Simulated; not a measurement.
**What do other settings change for random alloy of the monolayer 2H WS2-WSe2 line, x = 0.12 (75 atoms)?**

The cell holds 75 atoms: 25 W, 44 S and 6 Se. Cell: a = 15.988 Å, b = 15.987 Å, c = 18.500 Å, α = 90.0°, β = 90.0°, γ = 120.0°. It derives from WS2 (monolayer 2H WS2-WSe2) and WSe2, repeated 5×5×1. Monolayer 2H WS2-WSe2: 75 atoms, 6 of 50 S sites given to Se at random, cell and internal coordinates interpolated linearly between the end members (Vegard's rule); not relaxed, displaced by a Gaussian of 0.02 Å. Lattice constants are starting values near those of PBE. Vacuum lies along c.

Geometry: as built.

Reference run: Kohn-Sham DFT, PBE, PAW (set soft_2), plane waves, cutoff 420 eV, Γ point, fermi-dirac smearing of 0.05 eV.

```
r.m.s. force component                           : 0.7607 eV/Å
gap (highest filled to lowest empty level) : 2.094 eV
SCF cycles                                       : 12
time                                             : 35 s on 8 threads of Arm Neoverse V2, shared host
```

**Question.** The same geometry is run again with each of these changes. How far do the results move, and how long does each run take?
- functional HSE06
- functional r2SCAN (500 eV)
- functional LDA
- functional PBEsol

Each row is set against the plane-wave reference (Kohn-Sham DFT, PBE, PAW (set soft_2), plane waves; r.m.s. force component 0.761 eV/Å). Times are for 8 threads of Arm Neoverse V2, shared host. The reference's time includes grids, which some other runs skip.

```
                       run  Δ force, r.m.s. (meV/Å)  share of r.m.s. force (%)  Δ gap (eV)  cycles   time  host memory (GiB)
                 reference                        -                          -           -      12   35 s                5.0
          functional HSE06                      238                       31.3       0.600      28  9 min                 12
functional r2SCAN (500 eV)                      142                       18.7       0.138      13   94 s                 11
            functional LDA                      316                       41.5     -0.0241      13   38 s                4.5
         functional PBEsol                      184                       24.2     -0.0092      12   37 s                5.0
```

Among the changes of functional, dispersion, potentials or spin set against this reference, functional LDA moves the forces most, by 316 meV/Å r.m.s. (42 %). The gap changes by +0.60 eV with HSE06. 

[Logs are printed without paths, hosts, clocks, repeated set-up lines and the standing remarks that a program may print on its own settings, such as how far it seeks lower states.]

[Hosts, paths, dates, database ids (printed as entryN), source tags and the programs' standing remarks are cut or masked in the printed files.]
